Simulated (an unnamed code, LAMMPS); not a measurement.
# Molecular dynamics of ionic liquid EMIM+ Br- at 450 K (160 atoms), part 3 of 3

Aim: follow ionic liquid EMIM+ Br- at 450 K (160 atoms) for a short time with forces from DFT, then look at structure and electrons in the last frame.

unnamed code; Kohn-Sham DFT, PBEsol, PAW (set soft_2), plane waves.

The cell: 48 C, 16 N, 88 H and 8 Br. The network of contacts between molecules at the start is that of the classical potential that made the cell. The functional has no dispersion term. The density was typed from a rule of thumb and may lie off the real one at this temperature. The Brillouin zone is sampled at Γ only, in a cell whose shortest periodic width is 12 Å.

So far, density (g/cm³): step 5 (local order late in the run) 1.41.

**6. Single point at the last frame**

The last frame is solved again with fuller output, to read the electronic structure of a thermally displaced geometry.

Contents of input.yaml:

```yaml
crystal:
  lattice:
    - [12.17923, 0.0, 0.0]
    - [0.0, 12.17923, 0.0]
    - [0.0, 0.0, 12.17923]
  atoms:
    - { symbol: C, position: [0.43368, 0.64357, 0.11632] }
    - { symbol: C, position: [0.39095, 0.7551, 0.14259] }
    - { symbol: "N", position: [0.46735, 0.84116, 0.1613] }
    - { symbol: C, position: [0.50634, 0.87455, 0.26653] }
    - { symbol: C, position: [0.5866, 0.95425, 0.24499] }
    - { symbol: "N", position: [0.60754, 0.95999, 0.13798] }
    - { symbol: C, position: [0.69306, 0.02848, 0.09772] }
    - { symbol: C, position: [0.53821, 0.88615, 0.0834] }
    - { symbol: H, position: [0.36797, 0.5836, 0.10545] }
    - { symbol: H, position: [0.48544, 0.61017, 0.18373] }
    - { symbol: H, position: [0.46185, 0.64704, 0.03553] }
    - { symbol: H, position: [0.35272, 0.78553, 0.06237] }
    - { symbol: H, position: [0.32146, 0.76984, 0.20523] }
    - { symbol: H, position: [0.4529, 0.87105, 0.33719] }
    - { symbol: H, position: [0.64049, 0.99263, 0.30715] }
    - { symbol: H, position: [0.71081, 0.01347, 0.01256] }
    - { symbol: H, position: [0.77233, 0.01534, 0.15261] }
    - { symbol: H, position: [0.67401, 0.11277, 0.12196] }
    - { symbol: H, position: [0.54271, 0.85042, 0.99635] }
    - { symbol: C, position: [0.93428, 0.25156, 0.66873] }
    - { symbol: C, position: [0.88935, 0.33156, 0.58255] }
    - { symbol: "N", position: [0.77595, 0.34604, 0.56954] }
    - { symbol: C, position: [0.71091, 0.42146, 0.62267] }
    - { symbol: C, position: [0.606, 0.40226, 0.58375] }
    - { symbol: "N", position: [0.61931, 0.33405, 0.49737] }
    - { symbol: C, position: [0.52552, 0.2984, 0.42881] }
    - { symbol: C, position: [0.72089, 0.29786, 0.48913] }
    - { symbol: H, position: [0.02569, 0.24169, 0.65574] }
    - { symbol: H, position: [0.89602, 0.17035, 0.65403] }
    - { symbol: H, position: [0.9152, 0.26947, 0.75217] }
    - { symbol: H, position: [0.92167, 0.41387, 0.60419] }
    - { symbol: H, position: [0.92005, 0.3071, 0.50161] }
    [... 122 atom lines left out ...]
    - { symbol: Br, position: [0.81485, 0.04838, 0.44291] }
    - { symbol: Br, position: [0.53667, 0.70003, 0.84266] }
    - { symbol: Br, position: [0.68404, 0.36848, 0.21577] }
    - { symbol: Br, position: [0.26342, 0.32381, 0.61034] }
    - { symbol: Br, position: [0.22882, 0.84049, 0.3735] }
    - { symbol: Br, position: [0.13788, 0.55901, 0.06933] }
kpoints:
  mp_grid: { grid: [1, 1, 1] }
hamiltonian:
  xc: pbesol
scf:
  occupations: { method: fixed }
output:
  forces: true
  stress: true
  populations: intrinsic
  dos:
    method: { smearing: { sigma: 0.1 } }
    de: 0.1
    projected: { site_lists: { Br: [Br], C: [C], H: [H], "N": ["N"] } }
  eigenvalues: true
  write_density: true
  write_potential: true
  volumetric_format: npy
```

Command:

```console
> dft run input.yaml --threads 4 --pin off --max-ram 8192MiB --backend cpu --events-out ev --progress --plain --runs-dir out
```

Numbers of over 12 decimals in the logs are rounded to 6 here.

The program printed:

```text
[...]
Crystal: 160 atoms, lattice volume = 1806.590 Å³
Basis set: ecut = 420 eV, 35513 PW (Γ), exchange–correlation on 180×180×180 points (8 copies of the dense FFT grid, shifted against one another)
Bands: 368, of which v1, the nominal top of the filled ones, is band 208 counted from 1 (207 counted from 0)
Symmetry: 1 space group operations
[...]
k-points: 1
[...]
SCF iter   1: F=—  HF=-41179.602803 eV  |F-HF|=—  |Δ(HF+E_count)|=         —  Δρ=7.62e-3  dr2=1.16e0  ethr=1.77e-3  ⟨swp⟩=5.0  Hψ=1314  notcnv=0  defer=154
[...]
SCF iter  10: F=-41179.354341 eV  HF=-41179.354341 eV  |F-HF|=2.77e-8  |Δ(HF+E_count)|=   3.38e-7  Δρ=1.39e-6  dr2=4.90e-8  ethr=2.40e-11  ⟨swp⟩=26.0  Hψ=3804  notcnv=0
SCF 1 converged in 10 iterations: F = -41179.354341 eV  dr2 = 4.90e-8
[...]
WARN: The input density's exchange-correlation potential varies sharply where the density is thin. Do not read a vacuum level from v_tot or v_xc, or from such a field of the output density. On a cell that repeats whose density bears no net charge and no dipole along the vacuum's axis use v_es (v_loc + v_h of the components); [...]
SCF converged after 10 iterations
Free energy (F): -41179.354341 eV
[...]
Internal energy: -41179.354341 eV  (E = F + TS)
E sigma→0 (E₀):  -41179.354341 eV
Fermi energy:    0.426616 eV
[...]
--- Forces (eV/Å), atoms counted from 1 ---
  atom   1  C     -0.59265872    -0.63661351     2.49082212
  atom   2  C     -3.24535871     1.37653199    -1.52925256
  atom   3  N      4.30315039     1.31343508     0.76938492
  atom   4  C     -0.18509200     1.74867030    -2.38906751
  atom   5  C     -0.75637436    -1.42368257     2.57753780
  atom   6  N     -1.61737108    -2.36074404    -1.54867493
  atom   7  C      1.75348169     0.09155817     2.03818728
  atom   8  C     -0.50377498    -0.11424499     1.00804574
  atom   9  H     -0.83339586     0.07811507     0.41306462
  atom  10  H      0.34343424     0.12883210    -0.72321591
  atom  11  H      1.89156135    -0.02360985    -1.71088162
  atom  12  H     -0.02460512    -0.49619277     0.80909569
  atom  13  H      1.09837492    -0.75128477    -0.49665496
  atom  14  H     -0.21340232    -0.57753473     0.44810043
[...]
atom 159  Br    -0.10138428    -0.06209974     0.31481052
  atom 160  Br    -0.16426202     0.00382864     0.16646664
  max |Σ_I F_I| component: 8.69e-5 eV/Å
--- Stress (GPa, compression-positive) ---
        0.471939       0.332541      -0.739761
        0.332541       0.196390       0.563910
       -0.739760       0.563909       0.480468
  P = ⅓ Tr σ = 0.3829 GPa (3.829 kbar)
--- Band table (eV) ---
[...]
--- intrinsic populations: 160 sites ---
  site symbol       q [e]
     0      C      4.5651
     1      C      4.2204
     2      N      4.9783
[...]
159     Br      7.7882
  spilling = -0.000000 (of n_electrons = 416.000000)
```

It took 29 s on 4 threads of Arm Neoverse V2, shared host; peak memory 2.3 GiB; 1.9 min of CPU time.

The program notes that the exchange-correlation potential is rough where the density is thin.

The run gave:

```yaml
free_energy: -41179.3543 eV
free_energy_per_atom: -257.3710 eV/atom
scf_cycles: 10
pressure: 0.3829 GPa
r_m_s_force_component: 1.059 eV/Å
longest_force: 5.105 eV/Å
fermi_energy: 0.4266 eV
spacing_of_highest_filled_and_lowest_empty_level: 2.789 eV
```

Length of the force by element:

```tsv
element	coordination	atoms	mean length of the force (eV/Å)	spread	least	most
Br	all	8	0.350	0.134	0.148	0.566
C	all	48	2.35	1.01	0.553	5.10
H	all	88	1.08	0.631	0.170	3.60
N	all	16	2.09	0.964	0.566	4.56
```

Intrinsic-atomic-orbital charges by element:

```tsv
element	coordination	atoms	mean charge (e)	spread	least	most
Br	all	8	-0.763	0.041	-0.820	-0.683
C	all	48	-0.243	0.187	-0.566	0.0279
H	all	88	0.199	0.0222	0.136	0.241
N	all	16	0.017	0.0105	-0.0048	0.0348
```

States in the cell by windows of 1 eV, zero at the Fermi level; the larger projections on atomic orbitals stand beside the total:

```tsv
from (eV)	to (eV)	total	C p	H s	N p	Br p
-10	-9	14.3	6.0	3.1	1.6	0.0
-9	-8	15.0	6.7	3.2	2.9	0.0
-8	-7	29.8	14.6	5.0	8.3	0.0
-7	-6	55.2	29.8	12.7	9.6	0.2
-6	-5	32.5	19.7	8.2	3.7	0.1
-5	-4	33.1	20.2	9.9	2.2	0.2
-4	-3	23.3	11.7	8.2	2.8	0.3
-3	-2	15.0	6.5	2.4	5.7	0.2
-2	-1	15.4	12.8	0.5	1.2	0.7
-1	0	45.1	2.0	0.4	0.3	41.5
0	1	2.9	0.2	0.0	0.1	2.6
1	2	0.0	0.0	0.0	0.0	0.0
2	3	8.1	4.5	0.5	2.4	0.1
3	4	19.5	11.8	1.4	4.1	0.2
4	5	16.2	5.4	4.1	0.9	0.1
```

With fixed occupations the program's Fermi level is the highest filled level; weight inside the gap is the broadening of levels at its edges.

Between -23 and -10 eV lie 134 more states.

The levels nearest the highest filled one (over half full), pooled over k-points and spins:

```tsv
level less the highest filled one (eV)	occupation
-0.182	2
-0.159	2
-0.137	2
-0.0711	2
-0.0031	2
0	2
2.79	0
2.82	0
2.89	0
2.96	0
3.02	0
3.04	0
```

Valence density in the ac plane at fractional y = 0.001, with atoms of H and C and N and Br within 0.2 Å of it. It is the smooth field of the valence electrons, not physical close to the nuclei.

Values in e/Å³, 13 rows by 16 columns, each cell a mean:
```
0.3 0.3 0.1 0.1 0.7 0.9 0.3 0.0 0.0 0.0 0.1 0.2 0.2 0.4 0.3 0.1
0.1 0.1 0.0 0.1 0.2 0.2 0.1 0.0 0.0 0.0 0.0 0.1 0.6 0.8 0.9 0.2
0.0 0.0 0.1 0.3 0.6 0.1 0.0 0.0 0.0 0.0 0.0 0.1 0.4 0.8 0.7 0.1
0.0 0.0 0.3 1.4 1.4 0.4 0.2 0.1 0.0 0.1 0.1 0.1 0.1 0.1 0.1 0.0
0.0 0.0 0.2 0.7 1.3 1.6 1.0 0.1 0.0 0.1 0.0 0.0 0.0 0.0 0.0 0.0
0.0 0.0 0.0 0.1 0.4 1.0 0.3 0.0 0.0 0.0 0.0 0.0 0.1 0.1 0.0 0.0
0.0 0.0 0.0 0.0 0.0 0.1 0.0 0.0 0.0 0.0 0.0 0.1 0.6 0.8 0.2 0.0
0.0 0.0 0.0 0.0 0.0 0.0 0.0 0.0 0.0 0.0 0.0 0.2 0.8 0.9 0.3 0.0
0.0 0.0 0.0 0.0 0.0 0.0 0.0 0.0 0.1 0.3 0.5 0.1 0.2 0.2 0.1 0.0
0.4 0.0 0.0 0.0 0.0 0.0 0.0 0.1 0.3 0.9 0.7 0.1 0.0 0.0 0.1 0.5
1.4 0.3 0.0 0.0 0.0 0.0 0.0 0.0 0.2 1.0 0.7 0.4 0.5 0.1 0.3 1.4
2.6 1.9 0.2 0.0 0.1 0.1 0.0 0.0 0.2 1.0 1.5 1.4 0.6 0.1 0.1 0.6
1.3 0.9 0.1 0.1 0.6 0.7 0.2 0.0 0.0 0.1 0.4 1.2 0.2 0.0 0.0 0.2
```
Columns run along a (12.2 Å), rows up along c (12.2 Å). Atoms in or near the plane, at fractional coordinates: H at (0.64, 0.31), H at (0.71, 0.01), H at (0.77, 0.15), C at (0.98, 0.18), N at (0.05, 0.10), C at (0.33, 0.62), C at (0.24, 0.71), Br at (0.85, 0.86).

Electrostatic potential energy in the ac plane at fractional y = 0.001, with atoms of H and C and N and Br within 0.2 Å of it. With pseudopotentials it is smooth inside the atoms' cores, unlike the true potential.

Ten even steps from '0' (-45 eV) to '9' (7 eV), each cell a mean:
```
8788999985115899999999987899999999
9988999998668999999999999998657999
9999999999999999999999999983000599
9999999999999999999999999971000499
9999999987899999999999999996214899
9999998656899999999999999999989999
9999985001799999999999999999999999
9999986203656668999999999999999999
9999998876101579999999999999999999
9999999997202799999999999999999999
9999999999878999999999999999999999
9999999999999999999999999988899999
9999999999999999999999999852158999
9999999999999999999999999840048999
9999999999999999999999999986689999
9999999999999999999997799999999999
9999999999999999999873289999999999
8999999999999999998656789999999988
4799999999999999998657899999999863
0589999999999999998766788757999720
2236999999999999999622544636999852
3003899999999999999866300689999987
6226899999889999999998744799999998
6568999997336999999999861699999998
```
Columns run along a (12.2 Å; values clipped at the 3rd and 97th percentile), rows up along c (12.2 Å). Atoms in or near the plane, at fractional coordinates: H at (0.64, 0.31), H at (0.71, 0.01), H at (0.77, 0.15), C at (0.98, 0.18), N at (0.05, 0.10), C at (0.33, 0.62), C at (0.24, 0.71), Br at (0.85, 0.86).

Mean intrinsic-atomic-orbital charges: Br -0.76, C -0.24, H +0.20, N +0.02 e. The largest share in the top eV of filled states is Br p (93 % of the projected weight), and in the lowest eV of empty states C p (62 % of the projected weight).

Local excerpt of 10 atoms (numbers count through the whole input) about C59, which bears the longest force; x, y, z are measured from there.

```tsv
atom	x	y	z	distance (Å)	intrinsic-atomic-orbital charge (e)	Fx	Fy	Fz (eV/Å)
C59	0.00	0.00	0.00	0.00	-0.20	0.32	0.30	5.09
H69	-0.19	-0.85	0.71	1.12	0.19	-0.20	0.28	-0.48
H70	1.01	0.36	0.42	1.15	0.17	-0.90	-0.42	-0.86
C58	0.07	-0.39	-1.36	1.42	-0.51	0.12	2.10	-3.15
N60	-0.91	1.10	0.41	1.48	0.00	0.08	0.56	0.01
H66	1.01	-0.91	-1.43	1.97	0.23	0.89	-0.48	-0.40
H67	0.17	0.64	-1.91	2.02	0.14	-0.25	-1.93	0.10
H68	-0.68	-1.05	-1.81	2.21	0.19	-0.32	0.36	0.26
C61	-0.50	2.23	1.08	2.52	-0.13	1.52	0.94	-0.78
C65	-2.19	1.28	0.12	2.54	0.01	-0.82	-0.55	-0.27
```

**7. Results**

- mean temperature, second half: 481.8 K
- temperature swing, second half: 17.32 K
- slope of the conserved energy against time, by least squares: -0.0192 meV/atom/ps
- free energy per atom: -257.3710 eV/atom
- pressure: 0.3829 GPa
- r.m.s. force component: 1.059 eV/Å
- gap (highest filled to lowest empty level): 2.789 eV
- wall time of the 3 DFT runs: 34 min

**Reading.** Over the second half of 125 fs the temperature averages 482 K with swings of 17 K r.m.s. The conserved energy stays within 0.21 meV/atom, peak to peak. The run spans 0.12 ps, too short for its means to be equilibrium values. The highest filled and lowest empty levels differ by 2.79 eV (at Γ alone); a semilocal functional tends to put such gaps too low. In a disordered cell it changes from sample to sample and from frame to frame.

Caveats: The pressure of a single frame lacks the kinetic term, about 0.59 GPa here.

[Logs are printed without paths, hosts, clocks, repeated set-up lines and the standing remarks that a program may print on its own settings, such as how far it seeks lower states.]

[Hosts, paths, dates, database ids (printed as entryN), source tags and the programs' standing remarks are cut or masked in the printed files.]
